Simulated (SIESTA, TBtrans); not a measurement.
# 1,10-decanedithiolate between adatoms on two Au(111) faces, 3 x 3 cell: electron transport, part 2 of 2

A study of how the conductance of 1,10-decanedithiolate between adatoms on two Au(111) faces, 3 x 3 cell changes with the level of theory. The current runs along the third cell vector; the first and last atoms are layers of the leads.

SIESTA 5.4.2 and TBtrans 5.4.2; PBE, numerical atomic orbitals (DZP), PseudoDojo norm-conserving files converted to PSML; other levels are named step by step (the session's first sound run).

So far. Step 2 (One principal layer of the lead): SIESTA lists orbital radii in bohr. The longest on the lead's atoms, 6.13 bohr, is 3.24 Å, so two such orbitals overlap up to 6.49 Å; the nearest atoms of layers two apart are 9.78 Å apart. The projectors of the pseudopotentials let the Hamiltonian reach a little farther than the overlap. Step 3 (The junction at zero bias, case PBE, DZP): This run is periodic; the leads' self-energies come in only at the next step.

**4. Transmission at zero bias, case PBE, DZP**

This step: PBE, numerical atomic orbitals (DZP), PseudoDojo norm-conserving files converted to PSML; Hamiltonian of the periodic cell between leads' self-energies (TBtrans 5.4.2).

T(E) comes from the Green function of the saved Hamiltonian with both leads attached, energy by energy.

The input, TBT.fdf:

```
TS.Voltage 0 eV
TBT.HS DEV.TSHS
%block TBT.k
  4 0 0 0.0
  0 4 0 0.0
  0 0 1 0.0
%endblock TBT.k
%block TBT.Contour.line
  from -1.02 eV to 1.02 eV
  delta 0.04 eV
  method mid-rule
%endblock TBT.Contour.line
TBT.T.Bulk true
TBT.DOS.Gf true
TBT.T.Eig 3
TBT.Elecs.Eta 0.0001 eV
%include DEV.fdf
```

Launch:

```
$ OMP_NUM_THREADS=1 mpirun -n 4 tbtrans TBT.fdf > dzp.tbt0.out
```

Log:

```text
[set-up: chosen lines alone; mixer, timer, moment and ruler lines and repeats of a warning are left out throughout]
                           *  WELCOME TO TBtrans  *
reinit: Reading from file TBT.fdf
reinit: System Label: DEV
tbt: Number of transport k-points = 10
tbt: Electronic temperature (reference)             =  300.0000 K
tbt: No applied bias
tbt:           >> Electrodes <<
tbt: >> Left
tbt:   Chemical shift                               =    0.000000 eV
tbt:   Electronic temperature                       =  300.000000 K
tbt:   Electrode self-energy imaginary Eta          =  0.1000E-03 eV
tbt: >> Right
tbt:   Chemical shift                               =    0.000000 eV
tbt:   Electronic temperature                       =  300.000000 K
tbt:   Electrode self-energy imaginary Eta          =  0.1000E-03 eV
ts:              >> TBtrans contour <<
 Left principal cell is perfect!
 Right principal cell is perfect!
Region (52): [A]-device
  [ 28 -- 79 ]
  [ 1 -- 27 ]
  [ 28 -- 35 ]
  [ 80 -- 106 ]
  [ 62 -- 79 ]
Region (5): [TRI] device region
tbt: [memory] sum of electrode and sparse: 53.346 MB
tbt: Estimated file size of DEV.TBT.nc: 3.260 MB
[...]
Currents (ensure entire Fermi function window):
Left -> Right, V [V] / I [A]:  0.00000     V /  0.00000     A
Left -> Right, V [V] / P [W]:  0.00000     V /  0.00000     W
```

Wall time 29 min (4 MPI ranks of Arm Neoverse V1, shared host); peak memory 0.65 GiB.

This step gave:

| Property | Result |
| --- | --- |
| transmission at the Fermi level | 2.16e-6 |
| open channels of the lead | 7.685 |
| conductance | 2.42e-6 G₀ |
| thermopower | 70.71 μV/K |

One spin. Table of transmission by energy, zero at the Fermi level:

energy (eV), transmission and a bar:
```
   -1.000    0.00002 ###################
   -0.960    0.00002 ###############
   -0.880    0.00001 #########
   -0.840    0.00001 #######
   -0.800    0.00001 ######
   -0.720    0.00000 ####
   -0.680    0.00000 ###
   -0.640    0.00000 ###
   -0.560    0.00000 ###
   -0.520    0.00000 ###
   -0.440    0.00001 ####
   -0.400    0.00001 #####
   -0.360    0.00001 ########
   -0.280    0.00004 ############################
   -0.240    0.00004 ##############################
   -0.200    0.00002 ###################
   -0.120    0.00001 #####
   -0.080    0.00000 ###
   -0.040    0.00000 ##
    0.000    0.00000 ##
    0.040    0.00000 #
    0.080    0.00000 #
    0.120    0.00000 #
    0.200    0.00000 
    0.240    0.00000 
    0.280    0.00000 
    0.360    0.00000 
    0.400    0.00000 
    0.440    0.00000 
    0.520    0.00000 
    0.560    0.00000 
    0.640    0.00000 
    0.680    0.00000 
    0.720    0.00000 
    0.800    0.00000 
    0.840    0.00000 
    0.880    0.00000 
    0.960    0.00000 
    1.000    0.00000
```

At the mean Fermi level; k in fractions of b1, b2. Transmission by k:

```
   k1         k2  weight        t
-0.25  -9.19e-18   0.125  2.27e-6
    0          0  0.0625  4.24e-6
  0.5   1.84e-17  0.0625  1.59e-6
-0.25       0.25   0.125  2.04e-6
    0       0.25   0.125  2.34e-6
 0.25       0.25   0.125  2.27e-6
  0.5       0.25   0.125  1.71e-6
-0.25        0.5   0.125  1.99e-6
    0        0.5  0.0625  2.01e-6
  0.5        0.5  0.0625  1.45e-6
```

One spin. Table of open channels of the lead by energy, zero at the Fermi level:

```
energy (eV)  open channels of the lead
     -1.000                       5.69
     -0.920                       5.69
     -0.880                       5.69
     -0.800                       5.69
     -0.720                       5.69
     -0.640                       5.69
     -0.600                       5.81
     -0.520                       5.81
     -0.440                       6.56
     -0.360                       6.56
     -0.320                       7.68
     -0.240                       7.68
     -0.160                       7.68
     -0.120                       7.68
     -0.040                       7.68
      0.000                       7.68
      0.040                       7.68
      0.120                       7.68
      0.160                       7.68
      0.240                       7.31
      0.320                       7.31
      0.360                       7.31
      0.440                       7.31
      0.520                       7.31
      0.600                       7.31
      0.640                       7.31
      0.720                       7.31
      0.800                       7.31
      0.880                       7.31
      0.920                       7.31
      1.000                       7.31
```

The eigenchannel transmission by energy, zero at the Fermi level:

```
energy (eV)  channel 1  channel 2
     -1.000     2.4e-5     2.6e-7
     -0.920     1.5e-5     3.4e-7
     -0.800     6.8e-6     4.8e-7
     -0.720     4.4e-6     5.8e-7
     -0.600     3.0e-6     7.7e-7
     -0.520     2.9e-6     1.0e-6
     -0.440     3.7e-6     1.6e-6
     -0.320     1.3e-5     5.1e-6
     -0.240     3.2e-5     6.2e-6
     -0.160     1.0e-5     2.6e-6
     -0.040     2.3e-6     7.7e-7
      0.000     1.6e-6     5.7e-7
      0.040     1.2e-6     4.3e-7
      0.160     5.5e-7     2.1e-7
      0.240     3.6e-7     1.4e-7
      0.320     3.1e-7     1.1e-7
      0.440     4.3e-7     8.3e-8
      0.520     2.1e-7     6.1e-8
      0.600     1.5e-7     4.9e-8
      0.720     1.1e-7     3.8e-8
      0.800     9.5e-8     3.3e-8
      0.920     8.0e-8     2.9e-8
      1.000     7.3e-8     2.7e-8
```

The conductance is 2.4e-6 G0. That is a thermal mean; T at the Fermi level itself gives 2.2e-6 G0. The largest eigenchannels at the Fermi level pass 1.6e-6 and 5.7e-7 (means over the transverse mesh). The thermopower is positive, since T(E) falls through the Fermi level. By hand: With G0 = 2e²/h = 77.48 µS, G = 2.4e-6 × 77.48 µS = 1.9e-4 µS, a resistance of 5.33 GΩ a cell. Mott's formula S = −(π²k²T/3e) d ln T/dE has the factor 7.33 µV/K × eV at 300 K; T(−0.05 eV) = 3.38e-6 and T(+0.05 eV) = 1.49e-6 give a slope of -8.20 per eV and S ≈ 60.1 µV/K, against 70.7 from the full integral.

**5. The junction at zero bias, case basis SZP**

This step: PBE, numerical atomic orbitals (SZP), PseudoDojo norm-conserving files converted to PSML; periodic run of the junction (SIESTA 5.4.2).

Changed here: basis SZP. A smaller basis is cheaper as a rule and a larger one more complete; the conductance shows what that is worth. The electrode was run again at this level first.

The input, DEV.fdf:

```
SystemLabel DEV
NumberOfAtoms 106
NumberOfSpecies 4
%block ChemicalSpeciesLabel
  1 79 Au
  2 16 S
  3 1 H
  4 6 C
%endblock ChemicalSpeciesLabel
LatticeConstant 1.0 Ang
%block LatticeVectors
  8.845906 0.000000 0.000000
  4.422953 7.660779 0.000000
  0.000000 0.000000 37.473557
%endblock LatticeVectors
AtomicCoordinatesFormat Ang
%block AtomicCoordinatesAndAtomicSpecies
  0.000000 0.000000 1.203775 1
  1.474318 2.553593 1.203775 1
  2.948635 5.107186 1.203775 1
  2.948635 0.000000 1.203775 1
  4.422953 2.553593 1.203775 1
  5.897271 5.107186 1.203775 1
  5.897271 0.000000 1.203775 1
  7.371588 2.553593 1.203775 1
  8.845906 5.107186 1.203775 1
  1.474318 0.851198 3.611326 1
  2.948635 3.404791 3.611326 1
  4.422953 5.958384 3.611326 1
  4.422953 0.851198 3.611326 1
  5.897271 3.404791 3.611326 1
  7.371588 5.958384 3.611326 1
  7.371588 0.851198 3.611326 1
  8.845906 3.404791 3.611326 1
  10.320223 5.958384 3.611326 1
  2.948635 1.702395 6.018877 1
  4.422953 4.255988 6.018877 1
  5.897271 6.809581 6.018877 1
  5.897271 1.702395 6.018877 1
  7.371588 4.255988 6.018877 1
  8.845906 6.809581 6.018877 1
  8.845906 1.702395 6.018877 1
  10.320223 4.255988 6.018877 1
  11.794541 6.809581 6.018877 1
  4.422953 2.553593 8.185672 1
  3.810651 0.968215 9.808644 2
  2.128798 2.110129 11.080847 3
[... 70 atom lines left out ...]
  5.897271 1.702395 36.269782 1
  7.371588 4.255988 36.269782 1
  8.845906 6.809581 36.269782 1
  8.845906 1.702395 36.269782 1
  10.320223 4.255988 36.269782 1
  11.794541 6.809581 36.269782 1
%endblock AtomicCoordinatesAndAtomicSpecies
XC.Functional GGA
XC.Authors PBE
PAO.BasisSize SZP
PAO.EnergyShift 0.01 Ry
PAO.SplitNorm 0.15
Mesh.Cutoff 300 Ry
ElectronicTemperature 300 K
Spin non-polarized
MaxSCFIterations 200
SCF.MustConverge true
SCF.DM.Tolerance 0.0001
SCF.H.Tolerance 0.001 eV
SCF.Mixer.Method Pulay
SCF.Mixer.Weight 0.05
SCF.Mixer.History 10
WriteMullikenPop 1
%block kgrid.MonkhorstPack
  4 0 0 0.0
  0 4 0 0.0
  0 0 2 0.0
%endblock kgrid.MonkhorstPack
%block TS.Elecs
  Left
  Right
%endblock TS.Elecs
%block TS.Elec.Left
  HS ELEC.TSHS
  chemical-potential Left
  semi-inf-direction -A3
  electrode-position 1
  bulk false
  Eta 0.0001 eV
  Out-of-core true
  tbt.Out-of-core false
%endblock TS.Elec.Left
%block TS.Elec.Right
  HS ELEC.TSHS
  chemical-potential Right
  semi-inf-direction +A3
  electrode-position end -1
  bulk false
  Eta 0.0001 eV
  Out-of-core true
  tbt.Out-of-core false
%endblock TS.Elec.Right
%block TS.ChemPots
  Left
  Right
%endblock TS.ChemPots
%block TS.ChemPot.Left
  mu V/2
  contour.eq
    begin
      C-Left
      T-Left
    end
%endblock TS.ChemPot.Left
%block TS.Contour.C-Left
  part circle
  from -130.0 eV + V/2 to -10 kT + V/2
  points 40
  method g-legendre
%endblock TS.Contour.C-Left
%block TS.Contour.T-Left
  part tail
  from prev to inf
  points 10
  method g-fermi
%endblock TS.Contour.T-Left
%block TS.ChemPot.Right
  mu -V/2
  contour.eq
    begin
      C-Right
      T-Right
    end
%endblock TS.ChemPot.Right
%block TS.Contour.C-Right
  part circle
  from -130.0 eV - V/2 to -10 kT - V/2
  points 40
  method g-legendre
%endblock TS.Contour.C-Right
%block TS.Contour.T-Right
  part tail
  from prev to inf
  points 10
  method g-fermi
%endblock TS.Contour.T-Right
TS.Elecs.Neglect.Principal true
TS.Contours.Eq.Pole 2.5 eV
%block TS.Contours.nEq
  neq
%endblock TS.Contours.nEq
%block TS.Contour.nEq.neq
  part line
  from -|V|/2 - 5 kT to |V|/2 + 5 kT
  delta 0.02 eV
  method mid-rule
%endblock TS.Contour.nEq.neq
SaveElectrostaticPotential true
DM.UseSaveDM true
SolutionMethod diagon
TS.HS.Save true
```

Launch:

```
$ OMP_NUM_THREADS=1 mpirun -n 4 siesta DEV.fdf > szp.scf0.out
```

Log:

```text
[...]
initatomlists: Number of atoms, orbitals, and projectors:    106  1150  2066
siesta: k-grid: Number of k-points = 23
Attempting to read DM from file... Failed...
InitMesh: MESH = 80 x 80 x 400 = 2560000
[...]
iscf     Eharris(eV)        E_KS(eV)     FreeEng(eV)     dDmax    Ef(eV) dHmax(eV)
[...]
scf:   25  -300821.073303  -300821.073301  -300821.139593  0.000081 -2.991596  0.002909
   scf:   26  -300821.073286  -300821.073294  -300821.139600  0.000096 -2.991452  0.001582
   scf:   27  -300821.073290  -300821.073292  -300821.139601  0.000023 -2.991381  0.001568
   scf:   28  -300821.073285  -300821.073288  -300821.139602  0.000033 -2.991202  0.000603
[...]
SCF Convergence by DM+H criterion
max |DM_out - DM_in|         :     0.0000331411
max |H_out - H_in|      (eV) :     0.0006032837
SCF cycle converged after 28 iterations
siesta:         Total = -300821.073288
siesta:         Fermi =      -2.991202
dhscf: Vacuum level (max, mean) =    1.732878    1.372195 eV
Job completed
```

Wall time 20 min (4 MPI ranks); peak memory 1.5 GiB.

Numbers from this step:

| Property | Result |
| --- | --- |
| free energy | -300821.1396 eV |
| Fermi energy | -2.991 eV |
| orbitals | 1150 |

The largest force on an atom between the electrode layers is 2.2 eV/Å, so this geometry lies well off its minimum at this level.

**6. Transmission at zero bias, case basis SZP**

This step: PBE, numerical atomic orbitals (SZP), PseudoDojo norm-conserving files converted to PSML; Hamiltonian of the periodic cell between leads' self-energies (TBtrans 5.4.2).

TBT.fdf is that of step 4.

Launch:

```
$ OMP_NUM_THREADS=1 mpirun -n 4 tbtrans TBT.fdf > szp.tbt0.out
```

Log:

```text
[set-up: chosen lines alone; mixer, timer, moment and ruler lines and repeats of a warning are left out throughout]
                           *  WELCOME TO TBtrans  *
reinit: Reading from file TBT.fdf
reinit: System Label: DEV
tbt: Number of transport k-points = 10
tbt: Electronic temperature (reference)             =  300.0000 K
tbt: No applied bias
tbt:           >> Electrodes <<
tbt: >> Left
tbt:   Chemical shift                               =    0.000000 eV
tbt:   Electronic temperature                       =  300.000000 K
[...]
tbt:   Electronic temperature                       =  300.000000 K
tbt:   Electrode self-energy imaginary Eta          =  0.1000E-03 eV
ts:              >> TBtrans contour <<
 Left principal cell is perfect!
 Right principal cell is perfect!
Region (52): [A]-device
  [ 28 -- 79 ]
  [ 1 -- 27 ]
  [ 28 -- 35 ]
  [ 80 -- 106 ]
  [ 62 -- 79 ]
Region (5): [TRI] device region
tbt: [memory] sum of electrode and sparse: 28.811 MB
tbt: Estimated file size of DEV.TBT.nc: 2.262 MB
[...]
Currents (ensure entire Fermi function window):
Left -> Right, V [V] / I [A]:  0.00000     V /  0.00000     A
Left -> Right, V [V] / P [W]:  0.00000     V /  0.00000     W
```

Elapsed: 9.5 min, on 4 MPI ranks; peak memory 0.41 GiB.

Numbers from this step:

| Item | Value |
| --- | --- |
| transmission at the Fermi level | 6.81e-7 |
| conductance | 7.75e-7 G₀ |
| thermopower | 77.73 μV/K |

One spin. Transmission against energy, zero at the Fermi level:

```
energy (eV)  transmission
     -1.000        2.3e-6
     -0.960        2.1e-6
     -0.880        1.6e-6
     -0.840        1.4e-6
     -0.800        1.3e-6
     -0.720        1.1e-6
     -0.680        1.0e-6
     -0.640        9.9e-7
     -0.560        1.1e-6
     -0.520        1.3e-6
     -0.440        2.5e-6
     -0.400        4.5e-6
     -0.360        1.1e-5
     -0.280        5.3e-5
     -0.240        2.9e-5
     -0.200        1.1e-5
     -0.120        2.3e-6
     -0.080        1.4e-6
     -0.040        9.5e-7
      0.000        6.8e-7
      0.040        5.1e-7
      0.080        3.9e-7
      0.120        3.1e-7
      0.200        2.1e-7
      0.240        1.9e-7
      0.280        1.8e-7
      0.360        2.2e-7
      0.400        2.2e-7
      0.440        1.7e-7
      0.520        1.1e-7
      0.560        9.5e-8
      0.640        7.9e-8
      0.680        7.3e-8
      0.720        6.9e-8
      0.800        6.3e-8
      0.840        6.0e-8
      0.880        5.8e-8
      0.960        5.5e-8
      1.000        5.4e-8
```

The conductance is 7.8e-7 G0, 0.32 times that of the case PBE, DZP. That is a thermal mean; T at the Fermi level itself gives 6.8e-7 G0. The largest eigenchannels at the Fermi level pass 5.4e-7 and 1.4e-7 (means over the transverse mesh). The thermopower is positive, since T(E) falls through the Fermi level.

**7. The ladder of levels**

This step: transmission of one junction over levels of basis, functional and code, with cost (SIESTA post-processed).

The levels are set side by side. They share one geometry, unless a row names other leads, so they differ by the settings that each row names.

Times from shared hosts. Ladder, by row:

```
    level  program  T at E_F, sum over listed spins  conductance (G0)  r.m.s. of T(E) from the first row  core-minutes, all zero-bias steps
 PBE, DZP  TBtrans                          2.16e-6           2.42e-6                                  0                              340.7
basis SZP  TBtrans                          6.81e-7           7.75e-7                            6.63e-6                              123.7
```

1e-10 stands for smaller values and for energies where a level's lead has no channel. The transmission by energy, zero at the Fermi level:

```
energy (eV)  PBE, DZP  basis SZP
     -1.000    2.4e-5     2.3e-6
     -0.920    1.5e-5     1.8e-6
     -0.800    7.2e-6     1.3e-6
     -0.720    4.9e-6     1.1e-6
     -0.600    3.7e-6     1.0e-6
     -0.520    3.9e-6     1.3e-6
     -0.440    5.3e-6     2.5e-6
     -0.320    1.8e-5     3.7e-5
     -0.240    3.8e-5     2.9e-5
     -0.160    1.3e-5     4.6e-6
     -0.040    3.0e-6     9.5e-7
      0.000    2.2e-6     6.8e-7
      0.040    1.6e-6     5.1e-7
      0.160    7.6e-7     2.5e-7
      0.240    5.0e-7     1.9e-7
      0.320    4.2e-7     1.9e-7
      0.440    5.2e-7     1.7e-7
      0.520    2.7e-7     1.1e-7
      0.600    2.0e-7     8.6e-8
      0.720    1.5e-7     6.9e-8
      0.800    1.3e-7     6.3e-8
      0.920    1.1e-7     5.7e-8
      1.000    1.0e-7     5.4e-8
```

**8. Summary of results**

- conductance, PBE, DZP: 2.4e-6 G₀
- conductance, basis SZP: 7.8e-7 G₀

**Reading.** The conductance is 2.4e-6 G0 by PBE, DZP and spans 7.8e-7 (basis SZP) to 2.4e-6 G0 (PBE, DZP) over the 2 levels of the ladder counted here; side tests aren't counted. So the choice decides the result. Among rungs that give a conductance the cost spans 124 to 341 core-minutes on shared hosts, where costs within about 30 % count as alike and the number of cycles enters too; no other level comes within 10 % of the conductance by PBE, DZP. The geometry stands as built, unrelaxed; at zero bias the first case bears forces up to 1.3 eV/Å on atoms away from the electrode layers. Semilocal functionals misplace molecular levels, as a rule towards the Fermi level. The lower face lies in the electrode layer itself, so the junction's own Hamiltonian is kept there and the leads enter by their self-energies alone. The chain is not all-trans: it holds at least one gauche torsion along the backbone. The transverse mesh and the energy step were not refined, so the conductance is not shown to be converged. Spin-orbit coupling is left out. Of the session's 7 records, 1 is not shown: repeated electrode runs and relaxations, cycles of the same form as earlier ones, some side tests of settings, or summaries that rest on unsound runs.

[Logs are printed without paths, hosts, clocks, repeated set-up lines and the standing remarks that a program may print on its own settings, such as how far it seeks lower states.]

[Hosts, paths, dates, database ids (printed as entryN), source tags and the programs' standing remarks are cut or masked in the printed files.]

[The hand estimate by Mott's formula is printed only where it lies within 25 % of the full integral.]
